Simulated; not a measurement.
Entries from a set of simulations; values are calculated unless marked as measured.

**The stack of 1T-ZnBr2 under 2H-MoSSe, upper layer turned by 180° between two gates**

The cell holds 6 atoms: 2 Br, 1 Zn, 1 Se, 1 Mo and 1 S. Its edges and angles: a = 3.414 Å, b = 3.414 Å, c = 48.943 Å, α = 90.0°, β = 90.0°, γ = 120.0°. Regions: layer 1: 1T-ZnBr2, 3 atoms (2 Br and 1 Zn); layer 2: 2H-MoSSe, 3 atoms (1 Se, 1 Mo and 1 S). Vacuum lies along c.

```xyz
6
Lattice="3.4142 0.0000 0.0000 -1.7071 2.9567 0.0000 0.0000 0.0000 48.9435" Properties=species:S:1:pos:R:3
Br    1.7071    0.9856   19.7000
Zn    0.0000    0.0000   21.3158
Br    0.0000    1.9712   22.9287
Se    0.0000    0.0000   26.1278
Mo    0.0000    1.9712   27.7703
S     0.0000    0.0000   29.2435
```

```
method                                         : plane-wave DFT, PBE-D3(BJ), built-in PAW (and 1 further level or step)
program                                        : unnamed code
settings of one run                            : cutoff 420 eV, 54×54×1 k-mesh, Fermi-Dirac occupations, smearing width 0.02585 eV, 2 layers, stack of 1T-ZnBr2 under 2H-MoSSe, upper layer turned by 180°, gates two, alike, added electrons 0, PAW set soft 2, distance from the layer to a gate 4 Å
cost                                           : 12 runs, 56 min in all on 4 threads of Arm Neoverse V1, shared host (the runs of this entry)
notes                                          : The program’s warnings: xc potential rough in thin density. Spin-orbit coupling is left out, which matters for the bands of elements this heavy.
gap with uncharged gates                       : 0.536 eV
gate voltage at 15×10¹³ holes per cm²          : -5.16 V
gate voltage at 15×10¹³ electrons per cm²      : +5.22 V
total capacitance near 11.5×10¹³ holes per cm² : 5.40 µF/cm²
```

Putting 15×10¹³ holes per cm² on the layer takes -5.16 V on the gates; how far the Fermi level moves against the bands is taken for single layers without spin and with an even electron count alone. Between the first holes and the first electrons the voltage runs over 2.69 V: the drop across the plates for that charge, plus the way of the Fermi level through the region of the 0.54 eV gap. The zero of the voltage lies where the smearing puts the uncharged Fermi level.

[Logs are printed without paths, hosts, clocks, repeated set-up lines and the standing remarks that a program may print on its own settings, such as how far it seeks lower states.]

[Hosts, paths, dates, database ids (printed as entryN), source tags and the programs' standing remarks are cut or masked in the printed files.]

[Maps of the electrostatic potential energy from the program leave out the sawtooth potential of an applied field or a dipole correction, so their vacuum need not be flat; planar profiles and work functions include it.]
